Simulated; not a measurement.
# Al(100) / 1 layer Cr(100) / Al(100): resistance against film thickness, part 2 of 2

Wanted: interface resistance and thickness dependence for Al(100) / 1 layer Cr(100) / Al(100).

unnamed code; plane-wave DFT, LDA, PAW files; ballistic transport by layer matching (Landauer), zero bias.

So far. Step 2 (With 1 layer): The lead's potential steps by 14 meV from period to period, small in itself. The program estimates the junction's conductance to 6.7 % from the k-mesh, 0.3 % from the leads' distance from neutral and 7.5 % from their steps. Step 3 (With 3 layers, k-mesh 13×13×2, film layers 3): The conductance of the junction is 4.2e14 S/m², 52 % under the 8.7e14 S/m² of the last finished run.

### 4. With 5 layers, k-mesh 13×13×2, film layers 5

The stack now holds 5 film layers; the k-mesh follows the cell, and the energies span -0.27 to 0.27 eV.

System of this step: Al(100) / 5 layers Cr(100) / Al(100). The cell holds 13 atoms: 8 Al and 5 Cr. Its edges and angles: a = 2.862 Å, b = 2.862 Å, c = 23.598 Å, α = 86.5°, β = 86.5°, γ = 90.0°. It derives from Al and Cr. Regions: lead, 8 atoms (8 Al); films, 5 atoms (5 Cr). The structure is stacked along c, and the current runs across the ab planes.

File input.yaml:

```yaml
crystal:
  lattice:
    - [2.862347037, 0.0, 0.0]
    - [0.0, 2.862347037, 0.0]
    - [1.4311735185, 1.4311735185, 23.5106150446]
  atoms:
    - { symbol: Al, position: [0.9784779663, 0.9784779663, 0.0430440675] }
    - { symbol: Al, position: [0.4354338988, 0.4354338988, 0.1291322024] }
    - { symbol: Al, position: [0.8923898314, 0.8923898314, 0.2152203373] }
    - { symbol: Al, position: [0.3493457639, 0.3493457639, 0.3013084722] }
    - { symbol: Cr, position: [0.8122589841, 0.8122589841, 0.3754820317] }
    - { symbol: Cr, position: [0.2811294921, 0.2811294921, 0.4377410159] }
    - { symbol: Cr, position: [0.75, 0.75, 0.5] }
    - { symbol: Cr, position: [0.2188705079, 0.2188705079, 0.5622589841] }
    - { symbol: Cr, position: [0.6877410159, 0.6877410159, 0.6245179683] }
    - { symbol: Al, position: [0.1506542361, 0.1506542361, 0.6986915278] }
    - { symbol: Al, position: [0.6076101686, 0.6076101686, 0.7847796627] }
    - { symbol: Al, position: [0.0645661012, 0.0645661012, 0.8708677976] }
    - { symbol: Al, position: [0.5215220337, 0.5215220337, 0.9569559325] }
kpoints:
  mp_grid: { grid: [13, 13, 2] }
hamiltonian:
  xc: lda
scf:
  occupations: { method: fermi_dirac, width: 0.1 }
output:
  transmission:
    leads: [[0, 1]]
    kmesh: [26, 26]
    e_range: [-0.27, 0.27]
    de: 0.036
  write_potential: true
  write_density: true
  volumetric_format: npy
```

On the command line:

```console
$ dft run input.yaml --threads 4 --pin off --max-ram 8192MiB --backend cpu --events-out ev --progress --plain --runs-dir out
```

Numbers of over 12 decimals in the logs are rounded to 6 here.

The program printed:

```text
[...]
Crystal: 13 atoms, lattice volume = 192.623 Å³
Basis set: ecut = 420 eV, 3771 PW (Γ)
Bands: 60, of which v1, the nominal top of the filled ones, is band 47 counted from 1 (46 counted from 0)
Symmetry: 4 space group operations
k-points: 98 of 338
[...]
--- Transmission ---
  basis      : 69 plane waves across, 30 finite elements along
  points     : 183, standing for a mesh of 26 x 26
[...]
filled         : 29.8 meV under the level at which it is neutral
    channels       : 1.628698e0 a spin
[...]
slowest decay  : 0.0225 /Å at (0.5000, 0.4615)
  junction   : crystal 0 to crystal 0, 0.70 to 22.18 Å
    transmission   : 2.740328e-1 a spin
[...]
resistance     : 3.1802e-3 Ω µm² beyond half of each lead's own
[key lines of the parts left out:]
SCF converged after 9 iterations
Free energy (F): -20717.594632 eV
Fermi energy:    10.867365 eV
```

Elapsed: 99 s, on 4 threads of Arm Neoverse V2, shared host; peak memory 1 GiB; 6 min of CPU time.

This step gave:

| Item | Value |
| --- | --- |
| free energy | -20717.5946 eV |
| energy at zero smearing | -20717.4636 eV |
| Fermi energy | 10.87 eV |
| step of the lead's potential | 5.4 meV |
| conductance of the junction | 2.61e14 S/m² |
| junction conductance per cell | 0.2762 G₀ |
| estimated errors of the junction's conductance | 0.4, 0, 15.6, 5.5, 1.9 % (energy step, band edges, k-mesh, leads' steps, distance from neutral) |
| area resistance that the stack adds (contact term taken off, spin by spin) | 3.180 fΩ m² |

Per spin. Table of transmission, zone mean by energy, zero at the Fermi level:

| energy (eV) | transmission, zone mean |
| --- | --- |
| -0.270 | 0.370 |
| -0.234 | 0.361 |
| -0.198 | 0.339 |
| -0.162 | 0.334 |
| -0.126 | 0.315 |
| -0.090 | 0.296 |
| -0.054 | 0.282 |
| -0.018 | 0.281 |
| 0.018 | 0.274 |
| 0.054 | 0.258 |
| 0.090 | 0.266 |
| 0.126 | 0.290 |
| 0.162 | 0.319 |
| 0.198 | 0.337 |
| 0.234 | 0.339 |
| 0.270 | 0.360 |

The conductance of the junction is 2.6e14 S/m², 37 % under the 4.2e14 S/m² of the last finished run.

### 5. With 7 layers, k-mesh 13×13×1, film layers 7

The stack now holds 7 film layers; the k-mesh follows the cell, and the energies span -0.27 to 0.27 eV.

System of this step: Al(100) / 7 layers Cr(100) / Al(100). The cell holds 15 atoms: 8 Al and 7 Cr. Its edges and angles: a = 2.862 Å, b = 2.862 Å, c = 26.515 Å, α = 86.9°, β = 86.9°, γ = 90.0°. It derives from Al and Cr. Regions: lead, 8 atoms (8 Al); films, 7 atoms (7 Cr). The structure is stacked along c, and the current runs across the ab planes.

File input.yaml:

```yaml
crystal:
  lattice:
    - [2.862347037, 0.0, 0.0]
    - [0.0, 2.862347037, 0.0]
    - [1.4311735185, 1.4311735185, 26.4381090624]
  atoms:
    - { symbol: Al, position: [0.9808611029, 0.9808611029, 0.0382777943] }
    - { symbol: Al, position: [0.4425833086, 0.4425833086, 0.1148333829] }
    - { symbol: Al, position: [0.9043055143, 0.9043055143, 0.1913889714] }
    - { symbol: Al, position: [0.36602772, 0.36602772, 0.26794456] }
    - { symbol: Cr, position: [0.8330475624, 0.8330475624, 0.3339048751] }
    - { symbol: Cr, position: [0.3053650416, 0.3053650416, 0.3892699167] }
    - { symbol: Cr, position: [0.7776825208, 0.7776825208, 0.4446349584] }
    - { symbol: Cr, position: [0.25, 0.25, 0.5] }
    - { symbol: Cr, position: [0.7223174792, 0.7223174792, 0.5553650416] }
    - { symbol: Cr, position: [0.1946349584, 0.1946349584, 0.6107300833] }
    - { symbol: Cr, position: [0.6669524376, 0.6669524376, 0.6660951249] }
    - { symbol: Al, position: [0.13397228, 0.13397228, 0.73205544] }
    - { symbol: Al, position: [0.5956944857, 0.5956944857, 0.8086110286] }
    - { symbol: Al, position: [0.0574166914, 0.0574166914, 0.8851666171] }
    - { symbol: Al, position: [0.5191388971, 0.5191388971, 0.9617222057] }
kpoints:
  mp_grid: { grid: [13, 13, 1] }
hamiltonian:
  xc: lda
scf:
  occupations: { method: fermi_dirac, width: 0.1 }
output:
  transmission:
    leads: [[0, 1]]
    kmesh: [26, 26]
    e_range: [-0.27, 0.27]
    de: 0.036
  write_potential: true
  write_density: true
  volumetric_format: npy
```

The program printed:

```text
[...]
Crystal: 15 atoms, lattice volume = 216.608 Å³
Basis set: ecut = 420 eV, 4237 PW (Γ)
Bands: 76, of which v1, the nominal top of the filled ones, is band 61 counted from 1 (60 counted from 0)
Symmetry: 4 space group operations
k-points: 49 of 169
[...]
--- Transmission ---
  basis      : 69 plane waves across, 34 finite elements along
  points     : 183, standing for a mesh of 26 x 26
[...]
filled         : 32.8 meV under the level at which it is neutral
    channels       : 1.628698e0 a spin
[...]
slowest decay  : 0.0224 /Å at (0.5000, 0.4615)
  junction   : crystal 0 to crystal 0, 0.70 to 25.11 Å
    transmission   : 2.073153e-1 a spin
[...]
resistance     : 4.2746e-3 Ω µm² beyond half of each lead's own
[key lines of the parts left out:]
SCF converged after 9 iterations
Free energy (F): -27363.550975 eV
Fermi energy:    11.676626 eV
```

It took 2 min on 4 threads; peak memory 0.98 GiB.

This step gave:

```yaml
free_energy: -27363.5510 eV
energy_at_zero_smearing: -27363.3967 eV
fermi_energy: 11.68 eV
step_of_the_lead_s_potential: 5.7 meV
conductance_of_the_junction: 2.03e14 S/m²
junction_conductance_per_cell: 0.2148 G₀
estimated_errors_of_the_junction_s_conductance: 0.2, 0, 18.5, 8.5, 0.2 % (energy step, band edges, k-mesh, leads' steps, distance from neutral)
area_resistance_that_the_stack_adds_contact_term_taken_off_spin_by_spin: 4.275 fΩ m²
```

Per spin. Table of transmission, zone mean by energy, zero at the Fermi level:

```csv
energy (eV),"transmission, zone mean"
-0.270,0.327
-0.234,0.310
-0.198,0.290
-0.162,0.262
-0.126,0.241
-0.090,0.223
-0.054,0.215
-0.018,0.230
0.018,0.207
0.054,0.212
0.090,0.213
0.126,0.236
0.162,0.270
0.198,0.286
0.234,0.252
0.270,0.242
```

The conductance of the junction is 2.0e14 S/m², 22 % under the 2.6e14 S/m² of the last finished run, no more than the error estimates, leads' steps apart, of 16 and 18 % together.

### 6. With 9 layers, k-mesh 13×13×1, film layers 9

The stack now holds 9 film layers; the k-mesh follows the cell, and the energies span -0.27 to 0.27 eV.

System of this step: Al(100) / 9 layers Cr(100) / Al(100). The cell holds 17 atoms: 8 Al and 9 Cr. Its edges and angles: a = 2.862 Å, b = 2.862 Å, c = 29.435 Å, α = 87.2°, β = 87.2°, γ = 90.0°. It derives from Al and Cr. Regions: lead, 8 atoms (8 Al); films, 9 atoms (9 Cr). The structure is stacked along c, and the current runs across the ab planes.

File input.yaml:

```yaml
crystal:
  lattice:
    - [2.862347037, 0.0, 0.0]
    - [0.0, 2.862347037, 0.0]
    - [1.4311735185, 1.4311735185, 29.3656030803]
  atoms:
    - { symbol: Al, position: [0.9827690837, 0.9827690837, 0.0344618327] }
    - { symbol: Al, position: [0.448307251, 0.448307251, 0.1033854981] }
    - { symbol: Al, position: [0.9138454183, 0.9138454183, 0.1723091634] }
    - { symbol: Al, position: [0.3793835856, 0.3793835856, 0.2412328288] }
    - { symbol: Cr, position: [0.8496912616, 0.8496912616, 0.3006174769] }
    - { symbol: Cr, position: [0.3247684462, 0.3247684462, 0.3504631076] }
    - { symbol: Cr, position: [0.7998456308, 0.7998456308, 0.4003087384] }
    - { symbol: Cr, position: [0.2749228154, 0.2749228154, 0.4501543692] }
    - { symbol: Cr, position: [0.75, 0.75, 0.5] }
    - { symbol: Cr, position: [0.2250771846, 0.2250771846, 0.5498456308] }
    - { symbol: Cr, position: [0.7001543692, 0.7001543692, 0.5996912616] }
    - { symbol: Cr, position: [0.1752315538, 0.1752315538, 0.6495368924] }
    - { symbol: Cr, position: [0.6503087384, 0.6503087384, 0.6993825231] }
    - { symbol: Al, position: [0.1206164144, 0.1206164144, 0.7587671712] }
    - { symbol: Al, position: [0.5861545817, 0.5861545817, 0.8276908366] }
    - { symbol: Al, position: [0.051692749, 0.051692749, 0.8966145019] }
    - { symbol: Al, position: [0.5172309163, 0.5172309163, 0.9655381673] }
kpoints:
  mp_grid: { grid: [13, 13, 1] }
hamiltonian:
  xc: lda
scf:
  occupations: { method: fermi_dirac, width: 0.1 }
output:
  transmission:
    leads: [[0, 1]]
    kmesh: [26, 26]
    e_range: [-0.27, 0.27]
    de: 0.036
  write_potential: true
  write_density: true
  volumetric_format: npy
```

The program printed:

```text
[...]
Crystal: 17 atoms, lattice volume = 240.593 Å³
Basis set: ecut = 420 eV, 4687 PW (Γ)
Bands: 92, of which v1, the nominal top of the filled ones, is band 75 counted from 1 (74 counted from 0)
Symmetry: 4 space group operations
k-points: 49 of 169
[...]
--- Transmission ---
  basis      : 69 plane waves across, 37 finite elements along
  points     : 183, standing for a mesh of 26 x 26
[...]
filled         : 33.3 meV under the level at which it is neutral
    channels       : 1.628698e0 a spin
[...]
slowest decay  : 0.0225 /Å at (0.5000, 0.4615)
  junction   : crystal 0 to crystal 0, 0.70 to 28.04 Å
    transmission   : 1.669242e-1 a spin
[...]
resistance     : 5.3519e-3 Ω µm² beyond half of each lead's own
[key lines of the parts left out:]
SCF converged after 9 iterations
Free energy (F): -34009.513206 eV
Fermi energy:    12.330982 eV
```

Run time: 2.5 min. Hardware: 4 threads; peak memory 1.2 GiB.

This step gave:

```
free energy                                                                : -34009.5132 eV
energy at zero smearing                                                    : -34009.3335 eV
Fermi energy                                                               : 12.33 eV
step of the lead's potential                                               : 6.5 meV
conductance of the junction                                                : 1.67e14 S/m²
junction conductance per cell                                              : 0.1762 G₀
estimated errors of the junction's conductance                             : 0.5, 0, 23.1, 9.4, 2.5 % (energy step, band edges, k-mesh, leads' steps, distance from neutral)
area resistance that the stack adds (contact term taken off, spin by spin) : 5.352 fΩ m²
```

Per spin. Transmission, zone mean against energy, zero at the Fermi level:

| energy (eV) | transmission, zone mean |
| --- | --- |
| -0.270 | 0.230 |
| -0.234 | 0.255 |
| -0.198 | 0.275 |
| -0.162 | 0.248 |
| -0.126 | 0.204 |
| -0.090 | 0.192 |
| -0.054 | 0.173 |
| -0.018 | 0.173 |
| 0.018 | 0.167 |
| 0.054 | 0.181 |
| 0.090 | 0.199 |
| 0.126 | 0.202 |
| 0.162 | 0.230 |
| 0.198 | 0.259 |
| 0.234 | 0.232 |
| 0.270 | 0.199 |

The conductance of the junction is 1.7e14 S/m², 18 % under the 2.0e14 S/m² of the last finished run, within the error estimates, leads' steps apart, of 18 and 23 %.

### 7. All levels side by side

Times are for 4 threads of Arm Neoverse V2, shared host. Results by setting:

```
no.  film layers  area resistance that the stack adds (contact term taken off, spin by spin) (fΩ m²)  conductance of the junction (S/m²)     time  memory (GiB)
  1            1                                                                              0.4982                             8.72e14  2.3 min          0.70
  2            3                                                                               1.758                             4.16e14     77 s          0.81
  3            5                                                                               3.180                             2.61e14     99 s           1.0
  4            7                                                                               4.275                             2.03e14    2 min          0.98
  5            9                                                                               5.352                             1.67e14  2.5 min           1.2
```

### 8. With 3 layers

The run is repeated with changed settings as a check of sensitivity.

This step: plane-wave DFT, LDA, PAW files; ballistic transport by layer matching (Landauer), zero bias; changed: scf.occupations.method = "gaussian", scf.occupations.width = 0.025, scf.mixing.algorithm = "broyden", scf.mixing.beta = 0.9, scf.mixing.ndim = 2, kpoints.mp_grid.shift = [0.5, 0.5, 0.5].

System of this step: Al(100) / 3 layers Cr(100) / Al(100). The cell holds 11 atoms: 8 Al and 3 Cr. Its edges and angles: a = 2.862 Å, b = 2.862 Å, c = 20.682 Å, α = 86.0°, β = 86.0°, γ = 90.0°. It derives from Al and Cr. Regions: lead, 8 atoms (8 Al); films, 3 atoms (3 Cr). The structure is stacked along c, and the current runs across the ab planes.

File input.yaml:

```yaml
crystal:
  lattice:
    - [2.862347037, 0.0, 0.0]
    - [0.0, 2.862347037, 0.0]
    - [1.4311735185, 1.4311735185, 20.5831210268]
  atoms:
    - { symbol: Al, position: [0.9754169327, 0.9754169327, 0.0491661347] }
    - { symbol: Al, position: [0.426250798, 0.426250798, 0.147498404] }
    - { symbol: Al, position: [0.8770846634, 0.8770846634, 0.2458306733] }
    - { symbol: Al, position: [0.3279185287, 0.3279185287, 0.3441629426] }
    - { symbol: Cr, position: [0.7855569743, 0.7855569743, 0.4288860515] }
    - { symbol: Cr, position: [0.25, 0.25, 0.5] }
    - { symbol: Cr, position: [0.7144430257, 0.7144430257, 0.5711139485] }
    - { symbol: Al, position: [0.1720814713, 0.1720814713, 0.6558370574] }
    - { symbol: Al, position: [0.6229153366, 0.6229153366, 0.7541693267] }
    - { symbol: Al, position: [0.073749202, 0.073749202, 0.852501596] }
    - { symbol: Al, position: [0.5245830673, 0.5245830673, 0.9508338653] }
kpoints:
  mp_grid: { grid: [13, 13, 2], shift: [0.5, 0.5, 0.5] }
hamiltonian:
  xc: lda
scf:
  occupations: { method: gaussian, width: 0.025 }
  mixing: { algorithm: broyden, beta: 0.9, ndim: 2 }
output:
  transmission:
    leads: [[0, 1]]
    kmesh: [26, 26]
    e_range: [-0.27, 0.27]
    de: 0.036
  write_potential: true
  write_density: true
  volumetric_format: npy
```

The program printed:

```text
[...]
Crystal: 11 atoms, lattice volume = 168.638 Å³
Basis set: ecut = 420 eV, 3289 PW (Γ)
Bands: 44, of which v1, the nominal top of the filled ones, is band 33 counted from 1 (32 counted from 0)
Symmetry: 4 space group operations
k-points: 91 of 338
[...]
SCF iter   1: F=—  HF=-14071.561997 eV  |F-HF|=—  |Δ(HF+E_count)|=         —  Δρ=1.36e-2  dr2=8.61e0  ethr=1.77e-3  ⟨swp⟩=6.6  Hψ=16437  notcnv=0  defer=4
[...]
SCF iter  17: F=-14071.460597 eV  HF=-14071.460597 eV  |F-HF|=8.53e-9  |Δ(HF+E_count)|=   9.63e-9  Δρ=2.79e-6  dr2=6.70e-9  ethr=1.52e-10  ⟨swp⟩=1.0  Hψ=8227  notcnv=0
SCF 1 converged in 17 iterations: F = -14071.460597 eV  dr2 = 6.70e-9
[...]
transmission: 479 of 4758 steps passed
transmission: 955 of 4758 steps passed
[...]
transmission: 4758 of 4758 steps passed
SCF converged after 17 iterations
Stability not checked: this state was not tested for a lower state beside it, because the mixer in use, unlike msr1, does not test its closes by its own steps (another_mixer; see scf.mixing.algorithm and scf.lower_state_search)
Free energy (F): -14071.460597 eV
[...]
Internal energy: -14071.458341 eV  (E = F + TS)
E sigma→0 (E₀):  -14071.459469 eV
Entropy (-TS):   -0.002256 eV (-0.205 meV/atom)
Fermi energy:    9.838562 eV
[...]
--- Band table (eV; the first three rows and the last of 91) ---
  k-point 0: bands = [... 29 lower, 9.7879, 10.0625, 10.2606, 10.4394, 10.7345, 11.3244, 11.3578, 11.4207, ... 7 higher]
  k-point 1: bands = [... 29 lower, 9.7879, 10.0524, 10.2606, 10.4588, 10.7339, 11.3244, 11.3578, 11.4445, ... 7 higher]
  k-point 2: bands = [... 29 lower, 9.5620, 10.2415, 10.4333, 10.4858, 10.6324, 11.0481, 11.3614, 11.6080, ... 7 higher]
  k-point 90: bands = [... 29 lower, 8.6890, 8.7424, 9.1875, 9.3035, 9.4091, 9.4096, 9.7579, 9.8946, ... 7 higher]
--- Transmission ---
  basis      : 69 plane waves across, 26 finite elements along
  points     : 183, standing for a mesh of 26 x 26
[...]
filled         : 13.5 meV over the level at which it is neutral
    channels       : 1.628698e0 a spin
[...]
slowest decay  : 0.0187 /Å at (0.5000, 0.4615)
  junction   : crystal 0 to crystal 0, 0.70 to 19.26 Å
    transmission   : 4.231972e-1 a spin
[...]
resistance     : 1.7661e-3 Ω µm² beyond half of each lead's own
```

Wall time 81 s (4 threads); peak memory 0.78 GiB; 5 min of CPU time.

Numbers from this step:

* free energy: -14071.4606 eV
* energy at zero smearing: -14071.4595 eV
* Fermi energy: 9.839 eV
* step of the lead's potential: 30.9 meV
* estimated errors of the lead's conductance: 0, 5.5, 0 % (band edges, k-mesh, distance from neutral)
* lead conductance per cell: 1.632 G₀
* conductance of the junction: 4.14e14 S/m²
* junction conductance per cell: 0.4380 G₀
* estimated errors of the junction's conductance: 0.3, 0, 12.6, 22.7, 1.8 % (energy step, band edges, k-mesh, leads' steps, distance from neutral)
* area resistance that the stack adds (contact term taken off, spin by spin): 1.766 fΩ m²

Per spin. Table of transmission, zone mean by energy, zero at the Fermi level:

```csv
energy (eV),"transmission, zone mean"
-0.270,0.591
-0.234,0.601
-0.198,0.598
-0.162,0.548
-0.126,0.505
-0.090,0.497
-0.054,0.474
-0.018,0.450
0.018,0.423
0.054,0.389
0.090,0.415
0.126,0.428
0.162,0.440
0.198,0.428
0.234,0.409
0.270,0.387
```

With the changed settings the conductance of the junction moves by -0.30 % from the earlier run's 4.2e14 S/m².

### 9. Summary of results

```yaml
area_resistance_1_layer: 0.498 fΩ m²
area_resistance_3_layers: 1.76 fΩ m²
area_resistance_5_layers: 3.18 fΩ m²
area_resistance_7_layers: 4.27 fΩ m²
area_resistance_9_layers: 5.35 fΩ m²
```

In words: The stack adds 0.50 fΩ m² with 1 layer and 5.4 fΩ m² with 9. From 3 to 9 layers it grows by 204 %; nothing scatters inside a perfect film, so this is no ohmic growth, and the error estimates, with the leads' steps, cover part of it. Atoms sit on ideal sites and aren't relaxed. The runs have no spin polarisation, although Cr can order magnetically, which would change the channels. A lead's potential steps by up to 31 meV from period to period, which the log calls too much, so longer leads could move the result. The program's error estimates for the conductances, leads' steps apart, run from 6.7 to 23 %. Cr(100) is compressed by 0.75 % in plane to fit Al(100).

[Logs are printed without paths, hosts, clocks, repeated set-up lines and the standing remarks that a program may print on its own settings, such as how far it seeks lower states.]

[Hosts, paths, dates, database ids (printed as entryN), source tags and the programs' standing remarks are cut or masked in the printed files.]
